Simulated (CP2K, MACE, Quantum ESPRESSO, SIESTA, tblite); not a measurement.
# Counterpoise by hand: MoS2 on Al2O3(0001) (81 atoms), CP2K double zeta, PBE+D3(BJ)

The cell holds 81 atoms (24 Al, 36 O, 7 Mo and 14 S). Recipe: 1 layer(s) of MoS2 at its own lattice constant on a slab of Al2O3(0001) strained in the plane by up to 1.0 % to a common cell of 61 Å^2; gaps of 2.95 Å as starting values, 15 Å of vacuum, lowest layers held; not relaxed, displaced by a Gaussian of 0.01 Å. Lattice constants are starting values near those of PBE.

Calculated with CP2K 2026.2: PBE+D3(BJ); DZVP-MOLOPT-SR, GTH-PBE potentials, 600 Ry; k-points Γ. All runs use one cell and frozen positions; the face is 61.30 Å².

| run | free energy (eV) |
| --- | --- |
| whole cell | -34066.591 |
| lower part alone | -17150.655 |
| upper part alone | -16913.210 |
| lower part, with the upper part's basis functions | -17150.705 |
| upper part, with the lower part's basis functions | -16913.459 |

Task: Find the interaction energy per area with and without counterpoise, and the basis set superposition error of each part.

Worked:

Uncorrected: -34066.591 − (-17150.655) − (-16913.210) = -2.726 eV, or -44.5 meV/Å².

The added functions change the lower part by -17150.705 − (-17150.655) = -0.050 eV and the upper part by -16913.459 − (-16913.210) = -0.249 eV, both downwards, as a larger basis should.

Counterpoise: -34066.591 − (-17150.705) − (-16913.459) = -2.427 eV, or -39.6 meV/Å².

A plane-wave run of the same three cells (Quantum ESPRESSO, PBE+D3(BJ); plane waves, SSSP efficiency, 60/480 Ry; k-points Γ), whose basis doesn't follow the atoms, gives -2.459 eV, or -40.1 meV/Å². The uncorrected value lies 4.4 meV/Å² from it and the corrected one 0.5, on the other side.

Limits: the two programs also differ in potentials, and the geometry isn't a DFT minimum.

Measured cost of this study's runs, whether or not they are used above (PBE+D3(BJ), k-mesh 1×1×1), on shared hosts:

| program | run | formula | atoms | basis | hardware | runs | wall time |
| --- | --- | --- | --- | --- | --- | --- | --- |
| Quantum ESPRESSO's pw.x | SCF | Al24Mo7S14O36 | 81 | – | 4 MPI ranks of Arm Neoverse V2 | 1 | 11 min |
| Quantum ESPRESSO's pw.x | SCF | Al2O3 | 60 | – | 4 MPI ranks of Arm Neoverse V2 | 1 | 4.7 min |
| Quantum ESPRESSO's pw.x | SCF | MoS2 | 21 | – | 4 MPI ranks of Arm Neoverse V2 | 1 | 2.2 min |

[Hosts, paths, dates, database ids (printed as entryN), source tags and the programs' standing remarks are cut or masked in the printed files.]

[This study's Quantum ESPRESSO runs used version 7.5.]
